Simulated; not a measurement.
# NaCl (001) on SrVO3(001): work function and capacitance, part 3 of 7

Aim: how a film of NaCl (001) changes the work function of SrVO3(001), and how thick it looks to a field.

Plane-wave DFT, PBEsol-D3(BJ), built-in PAW.

So far, work function, upper face (eV): step 2 (the bare metal) 4.38; step 3 (17 atoms, units 1) 4.84.

## Step 6: Relaxing in the field, 17 atoms, units 1, field 0.1 V/Å

Now the atoms may follow the field. A weak field makes forces of meV/Å to tens of meV/Å, so the force tolerance is set well below the usual one.

The input, input.yaml:

```yaml
crystal:
  lattice:
    - [3.98808225, 0.0, 0.0]
    - [0.0, 3.98808225, 0.0]
    - [0.0, 0.0, 29.9912575242]
  atoms:
    - { symbol: Sr, position: [0.0, 0.0, 0.3000874502] }
    - { symbol: O, position: [0.5, 0.5, 0.3000874502] }
    - { symbol: V, position: [0.5, 0.5, 0.3621972669] }
    - { symbol: O, position: [0.0, 0.5, 0.3621972669] }
    - { symbol: O, position: [0.5, 0.0, 0.3621972669] }
    - { symbol: Sr, position: [0.0, 0.0, 0.4244892629] }
    - { symbol: O, position: [0.5, 0.5, 0.4229412911] }
    - { symbol: V, position: [0.5, 0.5, 0.4850552415] }
    - { symbol: O, position: [0.0, 0.5, 0.4846894259] }
    - { symbol: O, position: [0.5, 0.0, 0.4846894259] }
    - { symbol: Sr, position: [0.0, 0.0, 0.5478094732] }
    - { symbol: O, position: [0.5, 0.5, 0.5462269774] }
    - { symbol: V, position: [0.5, 0.5, 0.6059129295] }
    - { symbol: O, position: [0.0, 0.5, 0.6065190996] }
    - { symbol: O, position: [0.5, 0.0, 0.6065190996] }
    - { symbol: Na, position: [0.0, 0.0, 0.6634979642] }
    - { symbol: Cl, position: [0.5, 0.5, 0.6869625215] }
kpoints:
  mp_grid: { grid: [8, 8, 1] }
hamiltonian:
  xc: pbesol
  dispersion: d3bj
scf:
  occupations: { method: fermi_dirac, width: 0.1 }
  convergence: { dr2_threshold: 1.0e-10 }
efield:
  axis: 3
  dipole_correction: true
  ramp_position: 0.9444
  ramp_width: 0.0673
  amplitude: 0.1
relax:
  f_tol: 0.001
  max_steps: 60
  constraints: [{ sites: [0, 1, 2, 3, 4] }]
output:
  write_potential: true
  write_density: true
  volumetric_format: npy
```

Started as:

```
$ dft run input.yaml --threads 4 --pin off --max-ram 12288MiB --backend cpu --events-out ev --progress --plain --runs-dir out
```

Numbers of over 12 decimals in the logs are rounded to 6 here.

What it wrote:

```text
[...]
Crystal: 17 atoms, lattice volume = 477.005 Å³
Basis set: ecut = 420 eV, 9365 PW (Γ), exchange–correlation on 54×54×432 points (8 copies of the dense FFT grid, shifted against one another)
Bands: 87, of which v1, the nominal top of the filled ones, is band 70 counted from 1 (69 counted from 0)
Symmetry: 8 space group operations
[...]
k-points: 15 of 64
[...]
SCF iter   1: F=—  HF=-26758.332410 eV  |F-HF|=—  |Δ(HF+E_count)|=         —  Δρ=1.15e-1  dr2=7.54e1  ethr=3.10e-3  p=0.127 e·Å  D=4.80e-2 V/Å  ΔV_dip=-1.44 eV  dr2_dipole=5.24e-2  V_vac-E_F(+/−)=7.82/6.54 eV  ⟨swp⟩=10.0  Hψ=6776  notcnv=0  defer=5
[...]
SCF iter  29: F=-26740.853910 eV  HF=-26740.853910 eV  |F-HF|=3.82e-10  |Δ(HF+E_count)|=   1.22e-9  Δρ=4.38e-8  dr2=4.12e-11  ethr=1.00e-12  p=-0.141 e·Å  D=-5.34e-2 V/Å  ΔV_dip=1.60 eV  dr2_dipole=1.85e-11  V_vac-E_F(+/−)=5.51/1.19 eV  ⟨swp⟩=7.9  Hψ=8396  notcnv=0
[...]
SCF 1 converged in 29 iterations: F = -26740.853910 eV  dr2 = 4.12e-11
[...]
relax step   1: F+E_penalty+E_count = -26740.85391008 eV  Δ(F+E_penalty+E_count) = +0.000e0 eV  max|allowed force component| = 5.347e-2 eV/Å  Δτ_max = 0.0000 Å  (29 SCF iters, accepted)
[...]
SCF iter  11: F=-26740.854142 eV  HF=-26740.854142 eV  |F-HF|=1.06e-10  |Δ(HF+E_count)|=  4.04e-10  Δρ=4.53e-8  dr2=2.68e-11  ethr=1.00e-12  p=-0.136 e·Å  D=-5.16e-2 V/Å  ΔV_dip=1.55 eV  dr2_dipole=8.14e-17  V_vac-E_F(+/−)=5.46/1.19 eV  ⟨swp⟩=7.7  Hψ=6888  notcnv=0
[...]
SCF 2 converged in 11 iterations: F = -26740.854142 eV  dr2 = 2.68e-11
relax step   2: F+E_penalty+E_count = -26740.85414240 eV  Δ(F+E_penalty+E_count) = -2.323e-4 eV  max|allowed force component| = 1.038e-2 eV/Å  Δτ_max = 0.0090 Å  (11 SCF iters, accepted)
SCF iter   1: F=—  HF=-26740.854185 eV  |F-HF|=—  |Δ(HF+E_count)|=         —  Δρ=7.27e-5  dr2=8.18e-5  ethr=1.77e-7  p=-0.136 e·Å  D=-5.16e-2 V/Å  ΔV_dip=1.55 eV  dr2_dipole=4.31e-6  V_vac-E_F(+/−)=5.46/1.19 eV  ⟨swp⟩=3.5  Hψ=2231  notcnv=0  defer=9
[...]
SCF iter   9: F=-26740.854150 eV  HF=-26740.854150 eV  |F-HF|=8.37e-11  |Δ(HF+E_count)|=  4.00e-11  Δρ=7.15e-8  dr2=7.64e-11  ethr=1.00e-12  p=-0.136 e·Å  D=-5.15e-2 V/Å  ΔV_dip=1.55 eV  dr2_dipole=9.85e-12  V_vac-E_F(+/−)=5.46/1.19 eV  ⟨swp⟩=7.7  Hψ=6580  notcnv=0
[...]
SCF 3 converged in 9 iterations: F = -26740.854150 eV  dr2 = 7.64e-11
relax step   3: F+E_penalty+E_count = -26740.85414988 eV  Δ(F+E_penalty+E_count) = -7.479e-6 eV  max|allowed force component| = 8.731e-3 eV/Å  Δτ_max = 0.0016 Å  (9 SCF iters, accepted)
[...]
relax step   4: F+E_penalty+E_count = -26740.85415345 eV  Δ(F+E_penalty+E_count) = -3.570e-6 eV  max|allowed force component| = 2.988e-3 eV/Å  Δτ_max = 0.0006 Å  (9 SCF iters, accepted)
SCF iter   1: F=—  HF=-26740.854855 eV  |F-HF|=—  |Δ(HF+E_count)|=         —  Δρ=1.03e-5  dr2=8.47e-7  ethr=6.52e-9  p=-0.136 e·Å  D=-5.15e-2 V/Å  ΔV_dip=1.54 eV  dr2_dipole=8.37e-8  V_vac-E_F(+/−)=5.46/1.19 eV  ⟨swp⟩=2.1  Hψ=2663  notcnv=0  defer=9
[...]
SCF iter   7: F=-26740.854154 eV  HF=-26740.854154 eV  |F-HF|=7.28e-12  |Δ(HF+E_count)|=  1.02e-10  Δρ=7.54e-8  dr2=8.22e-11  ethr=1.00e-12  p=-0.136 e·Å  D=-5.15e-2 V/Å  ΔV_dip=1.54 eV  dr2_dipole=4.69e-11  V_vac-E_F(+/−)=5.46/1.19 eV  ⟨swp⟩=8.0  Hψ=7243  notcnv=0
[...]
SCF 5 converged in 7 iterations: F = -26740.854154 eV  dr2 = 8.22e-11
relax step   5: F+E_penalty+E_count = -26740.85415377 eV  Δ(F+E_penalty+E_count) = -3.200e-7 eV  max|allowed force component| = 9.084e-4 eV/Å  Δτ_max = 0.0002 Å  (7 SCF iters, accepted)
[...]
SCF converged after 7 iterations
Free energy (F): -26740.854154 eV
[...]
Internal energy: -26740.665407 eV  (E = F + TS)
E sigma→0 (E₀):  -26740.759780 eV
Entropy (-TS):   -0.188747 eV (-11.103 meV/atom)
Fermi energy:    3.025539 eV
Dipole field:    D = -0.051501 V/Å  (p = -0.135762 e·Å, saw-weighted, corrected)
Work function:   not extracted (applied field tilts the vacuum); planar V_es + V_field profile in the machine report
[...]
--- Forces (eV/Å), atoms counted from 1 ---
  atom   1  Sr    -0.00000000     0.00000000     1.73016870
  atom   2  O     -0.00000000     0.00000000    -0.70744599
  atom   3  V     -0.00000000     0.00000000    -0.56190463
  atom   4  O      0.00000000     0.00000000    -0.23017147
  atom   5  O     -0.00000000     0.00000000    -0.23017147
  atom   6  Sr     0.00000000     0.00000000     0.00004775
  atom   7  O     -0.00000000     0.00000000    -0.00090839
  atom   8  V     -0.00000000     0.00000000     0.00085853
  atom   9  O      0.00000000     0.00000000    -0.00000760
  atom  10  O     -0.00000000     0.00000000    -0.00000760
  atom  11  Sr    -0.00000000     0.00000000    -0.00007033
  atom  12  O     -0.00000000     0.00000000    -0.00046221
  atom  13  V     -0.00000000     0.00000000     0.00017842
  atom  14  O      0.00000000     0.00000000    -0.00004915
  atom  15  O      0.00000000     0.00000000    -0.00004915
  atom  16  Na    -0.00000000     0.00000000     0.00004355
  atom  17  Cl    -0.00000000     0.00000000     0.00005576
  max |Σ_I F_I| component: 1.05e-4 eV/Å
--- Band table (eV; the first three rows and the last of 15) ---
  k-point 0: bands = [... 66 lower, 0.6842, 0.6842, 2.0465, 2.1869, 2.2912, 2.4481, 2.4481, 3.0435, ... 13 higher]
  k-point 1: bands = [... 66 lower, 0.5282, 0.5806, 2.3642, 2.4545, 2.5086, 2.6022, 2.6340, 3.1529, ... 13 higher]
  k-point 2: bands = [... 66 lower, 0.5172, 0.5473, 2.4708, 2.9709, 3.0979, 3.0985, 3.1851, 3.3310, ... 13 higher]
  k-point 14: bands = [... 66 lower, 0.9081, 1.2337, 3.7912, 3.7912, 4.0260, 4.0260, 4.0355, 4.2094, ... 13 higher]
--- Relaxed structure (5 steps of the walk, 5 accepted, 0 SCFs on fresh bases) ---
  F+E_penalty+E_count = -26740.85415377 eV   max|allowed force component| = 9.084e-4 eV/Å
  atoms:
    - { symbol: Sr, position: [0.0, 0.0, 0.3000874502] }
    - { symbol: O, position: [0.5, 0.5, 0.3000874502] }
    - { symbol: V, position: [0.5, 0.5, 0.3621972669] }
    - { symbol: O, position: [0.0, 0.5, 0.3621972669] }
    - { symbol: O, position: [0.5, 0.0, 0.3621972669] }
    - { symbol: Sr, position: [0, 0.0, 0.424495] }
    - { symbol: O, position: [0.5, 0.5, 0.422959] }
    - { symbol: V, position: [0.5, 0.5, 0.485074] }
    - { symbol: O, position: [0, 0.5, 0.484698] }
    - { symbol: O, position: [0.5, 0.0, 0.484698] }
    - { symbol: Sr, position: [0, 0.0, 0.547875] }
    - { symbol: O, position: [0.5, 0.5, 0.546232] }
    - { symbol: V, position: [0.5, 0.5, 0.605941] }
    - { symbol: O, position: [0, 0.5, 0.606505] }
    - { symbol: O, position: [0.5, 0.0, 0.606505] }
    - { symbol: Na, position: [0, 0.0, 0.663855] }
    - { symbol: Cl, position: [0.5, 0.5, 0.686860] }
```

Elapsed: 2.3 min, on 4 threads of Arm Neoverse V1, shared host; peak memory 1.3 GiB.

Relaxation path:

| step | energy less that of the first step (eV) | largest force component (eV/Å) |
| --- | --- | --- |
| 1 | 0.0000 | 0.0535 |
| 2 | -0.0002 | 0.0104 |
| 3 | -0.0002 | 0.0087 |
| 4 | -0.0002 | 0.0030 |
| 5 | -0.0002 | 0.0009 |

The run keeps the 8 symmetry operations that it works with, so distortions that break them were not tested.

The atoms that moved most (Å):

| atom | dx | dy | dz | length |
| --- | --- | --- | --- | --- |
| Na16 | 0.000 | 0.000 | 0.011 | 0.011 |

Final coordinates:

```cif
data_structure
_symmetry_space_group_name_H-M 'P 1'
_symmetry_Int_Tables_number 1
_cell_length_a 3.9881
_cell_length_b 3.9881
_cell_length_c 29.9913
_cell_angle_alpha 90.000
_cell_angle_beta 90.000
_cell_angle_gamma 90.000
_cell_volume 477.00
loop_
_atom_site_label
_atom_site_type_symbol
_atom_site_fract_x
_atom_site_fract_y
_atom_site_fract_z
_atom_site_occupancy
Sr1 Sr 0.00000 0.00000 0.30009 1
O2 O 0.50000 0.50000 0.30009 1
V3 V 0.50000 0.50000 0.36220 1
O4 O 0.00000 0.50000 0.36220 1
O5 O 0.50000 0.00000 0.36220 1
Sr6 Sr 0.00000 0.00000 0.42450 1
O7 O 0.50000 0.50000 0.42296 1
V8 V 0.50000 0.50000 0.48507 1
O9 O 0.00000 0.50000 0.48470 1
O10 O 0.50000 0.00000 0.48470 1
Sr11 Sr 0.00000 0.00000 0.54787 1
O12 O 0.50000 0.50000 0.54623 1
V13 V 0.50000 0.50000 0.60594 1
O14 O 0.00000 0.50000 0.60651 1
O15 O 0.50000 0.00000 0.60651 1
Na16 Na 0.00000 0.00000 0.66386 1
Cl17 Cl 0.50000 0.50000 0.68686 1
```

This step gave:

```yaml
energy_at_zero_smearing: -26740.7598 eV
dipole_along_the_normal: -0.1358 e·Å
```

The relaxation took 5 steps and lowered the energy by 2.4e-4 eV; the largest force on the free atoms ends at 9.1e-4 eV/Å.

The dipole is -0.136 e·Å.

## Step 7: Relaxing in the field, 17 atoms, units 1, field -0.1 V/Å

The opposite sign, again from the field-free geometry; the difference of the two cancels what relaxes without a field.

Changes to input.yaml since step 6:

```diff
@@ -36,3 +36,3 @@
   ramp_width: 0.0673
-  amplitude: 0.1
+  amplitude: -0.1
 relax:
```

What it wrote:

```text
[...]
Crystal: 17 atoms, lattice volume = 477.005 Å³
Basis set: ecut = 420 eV, 9365 PW (Γ), exchange–correlation on 54×54×432 points (8 copies of the dense FFT grid, shifted against one another)
Bands: 87, of which v1, the nominal top of the filled ones, is band 70 counted from 1 (69 counted from 0)
Symmetry: 8 space group operations
[...]
k-points: 15 of 64
[...]
SCF iter   1: F=—  HF=-26758.368749 eV  |F-HF|=—  |Δ(HF+E_count)|=         —  Δρ=1.15e-1  dr2=7.55e1  ethr=3.10e-3  p=-0.127 e·Å  D=-4.80e-2 V/Å  ΔV_dip=1.44 eV  dr2_dipole=1.04e-1  V_vac-E_F(+/−)=6.55/7.85 eV  ⟨swp⟩=10.3  Hψ=6882  notcnv=0  defer=4
[...]
SCF iter  23: F=-26740.912587 eV  HF=-26740.912587 eV  |F-HF|=3.49e-10  |Δ(HF+E_count)|=  7.46e-10  Δρ=1.01e-7  dr2=7.57e-11  ethr=1.00e-12  p=-0.439 e·Å  D=-1.67e-1 V/Å  ΔV_dip=5.00 eV  dr2_dipole=2.79e-12  V_vac-E_F(+/−)=4.09/1.83 eV  ⟨swp⟩=7.1  Hψ=8775  notcnv=0
SCF 1 converged in 23 iterations: F = -26740.912587 eV  dr2 = 7.57e-11
[...]
relax step   1: F+E_penalty+E_count = -26740.91258700 eV  Δ(F+E_penalty+E_count) = +0.000e0 eV  max|allowed force component| = 5.461e-2 eV/Å  Δτ_max = 0.0000 Å  (23 SCF iters, accepted)
[...]
SCF iter  10: F=-26740.912824 eV  HF=-26740.912824 eV  |F-HF|=1.31e-10  |Δ(HF+E_count)|=  4.37e-11  Δρ=3.71e-8  dr2=2.81e-11  ethr=1.00e-12  p=-0.444 e·Å  D=-1.68e-1 V/Å  ΔV_dip=5.05 eV  dr2_dipole=1.53e-11  V_vac-E_F(+/−)=4.14/1.83 eV  ⟨swp⟩=7.3  Hψ=6560  notcnv=0
SCF 2 converged in 10 iterations: F = -26740.912824 eV  dr2 = 2.81e-11
relax step   2: F+E_penalty+E_count = -26740.91282428 eV  Δ(F+E_penalty+E_count) = -2.373e-4 eV  max|allowed force component| = 1.047e-2 eV/Å  Δτ_max = 0.0090 Å  (10 SCF iters, accepted)
SCF iter   1: F=—  HF=-26740.912866 eV  |F-HF|=—  |Δ(HF+E_count)|=         —  Δρ=7.79e-5  dr2=8.97e-5  ethr=1.41e-7  p=-0.444 e·Å  D=-1.68e-1 V/Å  ΔV_dip=5.05 eV  dr2_dipole=2.68e-6  V_vac-E_F(+/−)=4.14/1.83 eV  ⟨swp⟩=3.7  Hψ=2362  notcnv=0  defer=13
[...]
SCF iter   8: F=-26740.912830 eV  HF=-26740.912830 eV  |F-HF|=1.16e-10  |Δ(HF+E_count)|=  5.71e-10  Δρ=5.60e-8  dr2=5.77e-11  ethr=1.00e-12  p=-0.444 e·Å  D=-1.69e-1 V/Å  ΔV_dip=5.05 eV  dr2_dipole=3.02e-11  V_vac-E_F(+/−)=4.14/1.83 eV  ⟨swp⟩=8.0  Hψ=7432  notcnv=0
SCF 3 converged in 8 iterations: F = -26740.912830 eV  dr2 = 5.77e-11
relax step   3: F+E_penalty+E_count = -26740.91283045 eV  Δ(F+E_penalty+E_count) = -6.168e-6 eV  max|allowed force component| = 1.013e-2 eV/Å  Δτ_max = 0.0015 Å  (8 SCF iters, accepted)
[...]
relax step   4: F+E_penalty+E_count = -26740.91283432 eV  Δ(F+E_penalty+E_count) = -3.871e-6 eV  max|allowed force component| = 3.796e-3 eV/Å  Δτ_max = 0.0005 Å  (7 SCF iters, accepted)
[...]
relax step   5: F+E_penalty+E_count = -26740.91283473 eV  Δ(F+E_penalty+E_count) = -4.090e-7 eV  max|allowed force component| = 1.215e-3 eV/Å  Δτ_max = 0.0002 Å  (7 SCF iters, accepted)
SCF iter   1: F=—  HF=-26740.913557 eV  |F-HF|=—  |Δ(HF+E_count)|=         —  Δρ=9.37e-6  dr2=2.73e-7  ethr=2.40e-10  p=-0.444 e·Å  D=-1.69e-1 V/Å  ΔV_dip=5.05 eV  dr2_dipole=9.32e-9  V_vac-E_F(+/−)=4.14/1.83 eV  ⟨swp⟩=3.1  Hψ=3776  notcnv=0  defer=13
[...]
SCF iter   7: F=-26740.912835 eV  HF=-26740.912835 eV  |F-HF|=6.91e-11  |Δ(HF+E_count)|=  1.46e-10  Δρ=6.50e-8  dr2=5.05e-11  ethr=1.00e-12  p=-0.444 e·Å  D=-1.69e-1 V/Å  ΔV_dip=5.06 eV  dr2_dipole=2.04e-11  V_vac-E_F(+/−)=4.14/1.83 eV  ⟨swp⟩=6.8  Hψ=7856  notcnv=0
SCF 6 converged in 7 iterations: F = -26740.912835 eV  dr2 = 5.05e-11
relax step   6: F+E_penalty+E_count = -26740.91283478 eV  Δ(F+E_penalty+E_count) = -5.614e-8 eV  max|allowed force component| = 1.322e-4 eV/Å  Δτ_max = 0.0000 Å  (7 SCF iters, accepted)
[...]
SCF converged after 7 iterations
Free energy (F): -26740.912835 eV
[...]
Internal energy: -26740.726730 eV  (E = F + TS)
E sigma→0 (E₀):  -26740.819783 eV
Entropy (-TS):   -0.186105 eV (-10.947 meV/atom)
Fermi energy:    3.197790 eV
Dipole field:    D = -0.168546 V/Å  (p = -0.444305 e·Å, saw-weighted, corrected)
Work function:   not extracted (applied field tilts the vacuum); planar V_es + V_field profile in the machine report
[...]
--- Forces (eV/Å), atoms counted from 1 ---
  atom   1  Sr     0.00000000     0.00000000     1.80613079
  atom   2  O     -0.00000000     0.00000000    -0.82723670
  atom   3  V     -0.00000000     0.00000000    -0.47317637
  atom   4  O      0.00000000     0.00000000    -0.25293316
  atom   5  O      0.00000000     0.00000000    -0.25293316
  atom   6  Sr     0.00000000     0.00000000     0.00001135
  atom   7  O     -0.00000000     0.00000000     0.00005175
  atom   8  V      0.00000000     0.00000000    -0.00000688
  atom   9  O     -0.00000000     0.00000000     0.00003623
  atom  10  O     -0.00000000     0.00000000     0.00003623
  atom  11  Sr     0.00000000     0.00000000     0.00000823
  atom  12  O     -0.00000000     0.00000000     0.00003856
  atom  13  V     -0.00000000     0.00000000    -0.00013216
  atom  14  O     -0.00000000     0.00000000     0.00002323
  atom  15  O     -0.00000000     0.00000000     0.00002323
  atom  16  Na    -0.00000000     0.00000000     0.00001923
  atom  17  Cl    -0.00000000     0.00000000     0.00002812
  max |Σ_I F_I| component: 1.15e-5 eV/Å
--- Band table (eV; the first three rows and the last of 15) ---
  k-point 0: bands = [... 66 lower, 0.8379, 0.8379, 2.2156, 2.3553, 2.4586, 2.6104, 2.6104, 3.3548, ... 13 higher]
  k-point 1: bands = [... 66 lower, 0.6797, 0.7237, 2.5323, 2.6174, 2.6770, 2.7682, 2.7977, 3.4097, ... 13 higher]
  k-point 2: bands = [... 66 lower, 0.6634, 0.6910, 2.6335, 3.1390, 3.2638, 3.2672, 3.3504, 3.4954, ... 13 higher]
  k-point 14: bands = [... 66 lower, 1.0688, 1.3894, 3.9576, 3.9576, 4.1919, 4.1919, 4.2040, 4.3776, ... 13 higher]
--- Relaxed structure (6 steps of the walk, 6 accepted, 0 SCFs on fresh bases) ---
  F+E_penalty+E_count = -26740.91283478 eV   max|allowed force component| = 1.322e-4 eV/Å
  atoms:
    - { symbol: Sr, position: [0.0, 0.0, 0.3000874502] }
    - { symbol: O, position: [0.5, 0.5, 0.3000874502] }
    - { symbol: V, position: [0.5, 0.5, 0.3621972669] }
    - { symbol: O, position: [0.0, 0.5, 0.3621972669] }
    - { symbol: O, position: [0.5, 0.0, 0.3621972669] }
    - { symbol: Sr, position: [0, 0.0, 0.424487] }
    - { symbol: O, position: [0.5, 0.5, 0.422933] }
    - { symbol: V, position: [0.5, 0.5, 0.485041] }
    - { symbol: O, position: [0, 0.5, 0.484685] }
    - { symbol: O, position: [0.5, 0.0, 0.484685] }
    - { symbol: Sr, position: [0, 0.0, 0.547746] }
    - { symbol: O, position: [0.5, 0.5, 0.546231] }
    - { symbol: V, position: [0.5, 0.5, 0.605892] }
    - { symbol: O, position: [0, 0.5, 0.606541] }
    - { symbol: O, position: [0.5, 0.0, 0.606541] }
    - { symbol: Na, position: [0, 0.0, 0.663163] }
    - { symbol: Cl, position: [0.5, 0.5, 0.687081] }
```

The job ended after 2.3 min (4 threads; peak memory 1.3 GiB).

Step by step:

| step | energy less that of the first step (eV) | largest force component (eV/Å) |
| --- | --- | --- |
| 1 | 0.0000 | 0.0546 |
| 2 | -0.0002 | 0.0105 |
| 3 | -0.0002 | 0.0101 |
| 4 | -0.0002 | 0.0038 |
| 5 | -0.0002 | 0.0012 |
| 6 | -0.0002 | 0.0001 |

The run keeps the 8 symmetry operations that it works with, so distortions that break them were not tested.

The atoms that moved most (Å):

| atom | dx | dy | dz | length |
| --- | --- | --- | --- | --- |
| Na16 | 0.000 | 0.000 | -0.010 | 0.010 |

This step gave:

- energy at zero smearing: -26740.8198 eV
- dipole along the normal: -0.4443 e·Å

The relaxation took 6 steps and lowered the energy by 2.5e-4 eV; the largest force on the free atoms ends at 1.3e-4 eV/Å.

The dipole is -0.444 e·Å.

(Part 3 of 7 ends here.)

[Logs are printed without paths, hosts, clocks, repeated set-up lines and the standing remarks that a program may print on its own settings, such as how far it seeks lower states.]

[Hosts, paths, dates, database ids (printed as entryN), source tags and the programs' standing remarks are cut or masked in the printed files.]

[Maps of the electrostatic potential energy from the program leave out the sawtooth potential of an applied field or a dipole correction, so their vacuum need not be flat; planar profiles and work functions include it.]
